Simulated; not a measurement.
Records of electronic-structure calculations.

```xyz
4
Lattice="4.029 0.000 0.000 -2.015 3.490 0.000 0.000 0.000 41.120" Properties=species:S:1:pos:R:3 subject="The stack of honeycomb GaAs under antimonene, upper layer turned by 180° between two gates" method="plane-wave DFT, PBE-D3(BJ), built-in PAW (and 1 further level or step)" program="unnamed code" settings_of_one_run="cutoff 420 eV, 72×72×1 k-mesh, Fermi-Dirac occupations, smearing width 0.02585 eV, 2 layers, stack of honeycomb GaAs under antimonene, upper layer turned by 180°, gates two, alike, added electrons 0, PAW set soft 2, distance from the layer to a gate 6 Å" cost="11 runs, 78 min in all on 4 threads of Arm Neoverse V1, shared host (the runs of this entry)" notes="The program’s warnings: xc potential rough in thin density. Spin-orbit coupling is left out, which matters for the bands of elements this heavy." gap_with_uncharged_gates="0.611 eV" gate_voltage_at_6x1e13_holes_per_cm2="-3.20 V" gate_voltage_at_11x1e13_electrons_per_cm2="+5.05 V" total_capacitance_near_9x1e13_electrons_per_cm2="3.82 µF/cm²"
As    2.015    1.163   17.600
Ga    0.000    2.326   18.211
Sb    2.015    1.163   21.851
Sb    0.000    0.000   23.520
```

[Logs are printed without paths, hosts, clocks, repeated set-up lines and the standing remarks that a program may print on its own settings, such as how far it seeks lower states.]

[Hosts, paths, dates, database ids (printed as entryN), source tags and the programs' standing remarks are cut or masked in the printed files.]

[Maps of the electrostatic potential energy from the program leave out the sawtooth potential of an applied field or a dipole correction, so their vacuum need not be flat; planar profiles and work functions include it.]
